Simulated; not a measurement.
Computed results, one entry a study.

### A low-energy model for TaS2 (1T sheet): bands, U and J

The cell holds 3 atoms: 1 Ta and 2 S. Cell: a = 3.328 Å, b = 3.328 Å, c = 29.617 Å, α = 90.0°, β = 90.0°, γ = 120.0°. Vacuum lies along c.

* method: DFT, PBEsol, plane waves, PAW (and 1 further level or step)
* program: unnamed code
* settings of one run: cutoff 420 eV, 12×12×1 k-mesh, smearing width 0.08 eV, default PAW, coordination {"Ta": "octahedral"}, magnetic state non-magnetic by constraint
* cost: 4 runs, 10 min in all on 4 threads of Arm Neoverse V1, shared host (the runs of this entry)
* notes: This run has no spin polarisation although its electron count is odd. The structure was relaxed with PBEsol. Limits: no spin-orbit coupling. The bands cross the Fermi level under this constraint, which need not be the crystal’s state: magnetic order, correlation or a lattice distortion may open a gap. Spin-orbit coupling, which is strong for atoms this heavy, is left out.
* Ta t2g: U 1.97 eV, U′ 1.53 eV, J 0.20 eV, bare V 8.7 eV
* Ta t2g + anion p: U 4.63 eV, U′ 3.90 eV, J 0.34 eV, bare V 11.5 eV
* Ta d + anion p: U 6.01 eV, U′ 5.35 eV, J 0.31 eV, bare V 11.1 eV
* method: constrained RPA on non-magnetic PBEsol, 6×6×1 mesh, static; search for lower states off

For Ta t2g, screening cuts the on-site interaction from 8.69 eV to 1.97 eV. U − 2J differs from U′ by +0.04 eV, so the Kanamori relation holds well.

[Runs of the session that timed out or met a known fault of the program may be left out.]

[Hosts, paths, dates, database ids (printed as entryN), source tags and the programs' standing remarks are cut or masked in the printed files.]
